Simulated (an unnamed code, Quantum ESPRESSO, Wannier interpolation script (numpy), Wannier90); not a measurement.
## free-standing square V monolayer, spacing 3.216 A: anomalous Hall and Nernst conductivities from Wannier functions

Wanted: a Wannier model of free-standing square V monolayer, spacing 3.216 A with spin–orbit coupling, checked against the run, and its Hall response.

Program: the unnamed code. Level of theory: PBE, plane waves, spinors with spin–orbit coupling; Wannier interpolation. Results are calculated unless marked as measured.

This is a report of a sequence of runs, with most program output left out.

### 1. The structure

The cell holds 1 atom: 1 V. Cell: a = 3.216 Å, b = 3.216 Å, c = 14.000 Å, α = 90.0°, β = 90.0°, γ = 90.0°. model lattice. Vacuum lies along c.

 

### 2. Self-consistent run

Anomalous and spin Hall currents need spin–orbit coupling here, so the states are spinors from the start. The run fixes the density and the energy scale for the windows of the Wannier step. With the coupling on, the direction of the moments lowers the symmetry and decides which components may be finite. A path through the zone is solved too, as a test for the model.

Starting order: parallel moments, majority spin along (0.00, 0.00, 1.00).

input.yaml reads:

```yaml
crystal:
  lattice:
    - [3.216, 0.0, 0.0]
    - [0.0, 3.216, 0.0]
    - [0.0, 0.0, 14.0]
  atoms:
    - { symbol: V, position: [0.0, 0.0, 0.5], spin: 1.5, spin_axis: [0.0, 0.0, 1.0] }
kpoints:
  mp_grid: { grid: [7, 7, 1] }
  band_path:
    path: [[0.0, 0.0, 0.0], [0.0, 0.5, 0.0], [0.5, 0.5, 0.0], [0.0, 0.0, 0.0]]
    npoints: 15
scf:
  occupations: { method: fermi_dirac, width: 0.05 }
  n_extra_bands: 15
  max_iter: 120
hamiltonian:
  xc: pbe
  pseudopotentials: { kind: nc_fr }
magnetization:
  noncollinear: true
  spin_orbit: true
basis:
  ecutwfc: "600 eV"
output:
  write_bands: true
  eigenvalues: true
checkpoint:
  write: ck
```

Started as:

```
$ dft run input.yaml --threads 2 --pin off --max-ram 6144MiB --backend cpu --events-out ev --progress --plain --runs-dir out
```

Wall time 31 s (2 threads of Arm Neoverse V1, shared host); peak memory 0.58 GiB.

Read from the output:

| Quantity | Value |
| --- | --- |
| Fermi energy | -1.902 eV |
| magnetization | 4.042 μB |

Spin moment about the atom, smooth weight 0.5 Å wide by atom:

```tsv
atom	x (μB)	y (μB)	z (μB)	size
V1	0.00	0.00	2.75	2.75
```

The run ends ferromagnetic, in the typed pattern.

The cutoff lies under the one recommended for these potentials, to save time; total energies need not be converged at it.

### 3. Wannier functions

The dense sums are done on a tight-binding model made from this coarse mesh. The frozen window covers the Fermi energy, where the model has to be best; the outer window reaches high to give the trial orbitals states to project on.

Trial orbitals: V 4s, V 4p and V 3d (18 spinor functions). The windows are counted from the Fermi energy of the run before: outer to 38.0 eV above it, frozen to 3.0 eV.

input.yaml, the sections that differ from step 2:

```yaml
kpoints:
  mp_grid: { grid: [7, 7, 1] }
checkpoint:
  read: ck
  post_process_only: true
output:
  wannier:
    kmesh: [4, 4, 1]
    projections:
      - { species: V, l: s, shell: 4 }
      - { species: V, l: p, shell: 4 }
      - { species: V, l: d, shell: 3 }
    seedname: w
    disentanglement: { window: [-5.96, 36.1], frozen_window: [-5.96, 1.1] }
# crystal, scf, hamiltonian, magnetization, basis: as in step 2
```

Elapsed: 3.3 min, on 2 threads; peak memory 1.5 GiB; 6.4 min of CPU time.

The run wrote the overlaps, projections and energies for the next step.

### 4. Sums over the zone

The Berry curvature peaks sharply where spin–orbit coupling splits states near the Fermi energy, so the sum is repeated on finer meshes, and a temperature smooths the occupation step.

A script picks the subspace from the projections, lowers the spread by a short descent, and takes spin and orbital operators from the orthonormalised projections. Pairs of states closer than 0.02 eV are damped in the spin and orbital sums (the key broadening serves the optics alone). Meshes are rounded to multiples of the Wannier mesh, and the results are averaged over the point group, which imposes its zeros and equalities. The tops of the windows are set anew from the energies on the Wannier mesh. The key l_leaves_out drops the listed p shells from the orbital operator. The cell holds 14.0 Å along the normal, vacuum included. Logs give S/cm of that cell; tables and results give the sheet's conductance, and components with a current or field along the normal have no meaning. The axis is that of the majority spin, which the programs print as a positive magnetization.

berry.in reads:

```
seed = w
model = projections
fermi_energy = -1.90185
temperature = 300
threads = 2
electrons = 5
moments = -0.000 -0.000 2.749
meshes = 52 52 1  108 108 1  164 164 1
reduce_mesh = true
outer_window = -5.96 36.05
frozen_window = -5.96 1.10
subspace_iterations = 15
spread_steps = 150
start = atomic
l_leaves_out = 2  # p shells of the metals
broadening = 0.1
plane = -0.5 -0.5 -0.0  1 0 0  0 1 0
plane_points = 61
node_window = 0.2
node_mesh = 14
tight_binding_limit = true
bands_file = bands.tsv
path = 0 0 0  0 0.5 0  0.5 0.5 0  0 0 0
check_window = 1.5
```

Started as:

```
$ python berry.py berry.in
```

Run time: 9.8 s. Hardware: 2 threads; peak memory 0.29 GiB; 13 s of CPU time.

The model follows the run's bands within 1.5 eV of the Fermi energy to 26 meV r.m.s. and 129 meV at worst, inside the 50 and 400 meV that were set as limits.

Wannier model against the run's bands. Electronic bands along the path, in eV, zero at the Fermi level of the self-consistent run; # counts the bands kept:

```tsv
point	#2	#3	#4	#5	#6	#7	#8	#9
Γ	-2.33	-1.66	-0.81	0.21	0.24	0.46	0.56	1.23
0.47 of the way	-1.48	-1.31	-0.60	-0.58	0.24	0.29	1.48	1.72
X	-1.00	-0.36	-0.13	0.01	0.37	0.54	1.35	1.54
0.47 of the way	-0.87	-0.85	-0.24	-0.16	0.86	1.50	1.58	1.78
M	-0.61	-0.59	-0.06	0.54	0.90	2.14	2.16	3.00
0.47 of the way	-0.76	-0.60	-0.38	-0.26	-0.25	-0.14	1.91	2.10
Γ	-2.33	-1.66	-0.81	0.21	0.24	0.46	0.56	1.23
```

The same for DFT:

```tsv
point	#2	#3	#4	#5	#6	#7	#8	#9
Γ	-2.34	-1.66	-0.81	0.21	0.24	0.46	0.56	1.23
X	-1.00	-0.36	-0.13	0.01	0.37	0.54	1.34	1.54
M	-0.61	-0.59	-0.06	0.54	0.90	2.14	2.16	2.99
Γ	-2.34	-1.66	-0.81	0.21	0.24	0.46	0.56	1.23
```

On the meshes from coarse to fine the Hall conductance at 300 K reads -0.192, -0.229 and -0.211 e²/h. The last step changes it by about 9 %.

On the meshes from coarse to fine the spin Hall component z:xy at 300 K reads 0.080, 0.073 and 0.072 (hbar/e) e²/h. The value is small, and the last step changes it by about 0.002.

T = 300 K, mesh [164, 164, 1]. Table of anomalous Hall conductivity, xy by shift of the Fermi energy, zero at the neutral filling:

```tsv
shift of the Fermi energy (eV)	anomalous Hall conductivity, xy (e²/h)
-1.50	0.05
-1.35	0.089
-1.20	0.215
-1.05	1.35
-0.95	0.45
-0.80	0.069
-0.65	0.168
-0.50	0.202
-0.35	-0.109
-0.20	0.238
-0.05	-0.376
0.00	-0.211
0.05	-0.181
0.20	-0.489
0.35	-0.149
0.50	-0.066
0.65	-0.079
0.80	-0.088
0.95	-0.098
1.05	-0.109
1.20	-0.081
1.35	-0.1
1.50	-0.185
```

T = 300 K, mesh [164, 164, 1]. The spin Hall conductivity, z:xy by shift of the Fermi energy, zero at the neutral filling:

```tsv
shift of the Fermi energy (eV)	spin Hall conductivity, z:xy ((hbar/e) e²/h)
-1.50	-0.025
-1.40	-0.035
-1.30	-0.054
-1.20	-0.102
-1.10	-0.357
-1.00	-0.451
-0.90	-0.108
-0.80	-0.044
-0.65	-0.079
-0.55	-0.173
-0.45	-0.05
-0.35	0.019
-0.25	-0.049
-0.15	0.1
-0.05	0.144
0.00	0.072
0.05	0.052
0.15	0.115
0.25	0.127
0.35	0.008
0.45	0.02
0.55	0.028
0.65	0.03
0.80	0.028
0.90	0.026
1.00	0.018
1.10	0.016
1.20	0.021
1.30	0.023
1.40	0.051
1.50	0.06
```

The orbital current is built from atom-centred L of d and f shells and p of p-block atoms; its size, and at times its sign, hang on that choice and on the model.

T = 300 K, mesh [164, 164, 1]. The orbital Hall conductivity, z:xy by shift of the Fermi energy, zero at the neutral filling:

shift of the Fermi energy (eV), orbital Hall conductivity, z:xy ((hbar/e) e²/h) and a bar from the least value:
```
    -1.50       0.76 ####
    -1.35       1.05 ########
    -1.20       1.23 ###########
    -1.05       1.32 ############
    -0.95       1.30 ############
    -0.80       1.25 ###########
    -0.65       1.57 ################
    -0.50       2.37 ###########################
    -0.35       2.51 #############################
    -0.20       2.60 ##############################
    -0.05       1.33 ############
     0.00       1.26 ###########
     0.05       1.35 #############
     0.20       1.27 ###########
     0.35       0.46 
     0.50       0.66 ###
     0.65       1.24 ###########
     0.80       1.64 ################
     0.95       1.89 ####################
     1.05       1.93 #####################
     1.20       1.78 ##################
     1.35       1.61 ################
     1.50       1.61 ################
```

Sign(Ω) log10(1 + |Ω|/Å²), Ω along z of the filled states over k along [1.0, 0.0, 0.0] and k along [0.0, 1.0, 0.0].

Ten even steps from '_' (-0.28) to '@' (0.83), each cell a mean:
```
::::::::....::::::::::::::==@@@@==::::::::::::::....::::::::
::::::::..--------------==++----==::....::::::::--..::::::::
::::::::..==------------==--::::::::....::..::----__..::::::
__..::::====--::==++--::::----::::::::::::....::====......__
::::------::::::::::::::::::::::::::::::::::::::::==------::
::::::::..::::::::::::::::::::::::::::::::::::::::--------::
::::::....::::::::::::::::::::::::::::::::::::::::------::::
::::....++::::::::::::::::::::::::::::::::::::::::==----::::
::::....::::::::::::::----========----::::::::::::::==----::
::----__::::::::::::::--++##****##++----::::::::--::--====--
@@++--::::::::::::::--==**==::::==**==--::::::::::--::--++@@
@@++--::::::::::::::--==**==::::==**==--::::::::::--::--++@@
--====::::::::::::::::--++##****##++--::::::::::::::__------
::------::::::::::::::----========----::::::::::::::::::::::
::::----==::::::::::::::::::::::::::::::::::::::::--::..::::
::--------::::::::::::::::::::::::::::::::::::::::....::::::
::--------::::::::::::::::::::::::::::::::::::::::..::::::::
::------==--::::::::::::::::::::::::::::::::::::::------::::
..::::::====::....::--::::::::::::::::::::::----====::::....
::::::::..==--::........::::::::..::------------==..::::::::
::::::::..--::::::::....::==----++==--------------..::::::::
::::::::....::::::::::::::==@@@@==::::::::::----....::::::::
```
Columns: k along [1.0, 0.0, 0.0] from -0.5 to 0.5; rows upwards: k along [0.0, 1.0, 0.0] from -0.5 to 0.5.

### 5. Another try

The frozen window is ended under the Fermi energy on purpose, to show what it protects.

berry.in reads:

```
seed = w
model = projections
fermi_energy = -1.90185
temperature = 300
threads = 2
electrons = 5
moments = -0.000 -0.000 2.749
meshes = 52 52 1  108 108 1
reduce_mesh = true
outer_window = -5.96 36.05
subspace_iterations = 15
spread_steps = 150
start = atomic
l_leaves_out = 2  # p shells of the metals
broadening = 0.1
frozen_window = -5.96 -2.40
bands_file = bands.tsv
path = 0 0 0  0 0.5 0  0.5 0.5 0  0 0 0
check_window = 1.5
```

Started as:

```
$ python berry.py berry.in
```

Wall time 6.8 s (2 threads); peak memory 0.29 GiB.

Numbers from this step:

| Quantity | Value |
| --- | --- |
| gauge-invariant spread | 14.14 Å² |
| miss along the path near the Fermi energy, r.m.s. | 0.2564 eV |
| miss along the path near the Fermi energy, largest | 1.073 eV |
| total spread | 18.45 Å² |

The miss along the path goes from 26 to 256 meV r.m.s. This model isn't held to the run's states at the Fermi energy, so its sums don't count.

### 6. Another try

One choice of the model is changed to see whether the results hang on it: another start of the spread descent.

Changes to berry.in since step 5:

```diff
@@ -10,8 +10,8 @@
 outer_window = -5.96 36.05
+frozen_window = -5.96 1.10
 subspace_iterations = 15
 spread_steps = 150
-start = atomic
 l_leaves_out = 2  # p shells of the metals
 broadening = 0.1
-frozen_window = -5.96 -2.40
+start = sp3
 bands_file = bands.tsv
```

Started as:

```
$ python berry.py berry.in
```

Run time: 6.5 s. Hardware: 2 threads; peak memory 0.29 GiB.

Numbers from this step:

```yaml
gauge_invariant_spread: 18.05 Å²
miss_along_the_path_near_the_fermi_energy_r_m_s: 0.02644 eV
miss_along_the_path_near_the_fermi_energy_largest: 0.1368 eV
total_spread: 23.32 Å²
```

On the same mesh the Hall value goes from -0.229 to -0.288 e²/h, a change of 26 %, so this choice matters. The Nernst value goes from -0.72 to -0.71 nA/K.

### 7. Size in conductance quanta

The log gives -58.4 S/cm for a cell 14.00 Å high. A sheet's conductance is that value times the height: -58.4 S/cm × 14.00×10⁻⁸ cm = -0.818×10⁻⁵ S. One quantum is e²/h = 3.874×10⁻⁵ S, so the sheet carries -0.211 e²/h, whatever the vacuum.

### 8. Outcome

```
state                                                     : ferromagnetic
anomalous Hall conductivity at 300 K, σ_xy                : -0.211 e²/h
anomalous Nernst conductivity at 300 K                    : -0.47 nA/K, in doubt
spin Hall conductivity z:xy (spin:current,field) at 300 K : 0.072 (hbar/e) e²/h
Wannier functions                                         : 18, miss along the path 26 meV r.m.s. near the Fermi energy
```

What this shows: At 300 K the intrinsic Hall conductivity of the sheet is -0.211 e²/h. The spin Hall conductivity z:xy is 0.072 (hbar/e) e²/h. In doubt: the Nernst value (not converged in the mesh) and the spin Hall value (on the coarsest mesh the averaging over the point group removed a part that isn't small against it). A shift of the Fermi energy by ±0.1 eV moves the largest component between -0.573 and -0.181 e²/h, so doping, disorder or another functional can change it much. The curvature is concentrated in small spots (up to 353 Å² on the map), which is why the sums need dense meshes. In the results only the spin Hall component with the spin along the moments is given; where spin–orbit splittings are small, it also hangs on the damping of close pairs (0.02 eV here). Only the intrinsic part is computed; wherever there are carriers, scattering adds side-jump and skew parts of either sign. The typed magnetic state was kept; it was not shown to be the lowest, and a real sample may order otherwise. The atoms were not relaxed.

[Logs and program files are shortened in this print: banners, set-up blocks, solver, clock and traceback lines can be left out without a mark of their own.]

[Logs are printed without paths, hosts, clocks, repeated set-up lines and the standing remarks that a program may print on its own settings, such as how far it seeks lower states.]

[Hosts, paths, dates, database ids (printed as entryN), source tags and the programs' standing remarks are cut or masked in the printed files.]

[Where a cell is said to come from a database of computed structures, the database is the Materials Project.]

[Lattice constants of own cells that a recipe calls measured were typed without a cited source.]

[This study's Quantum ESPRESSO runs used version 7.5.]
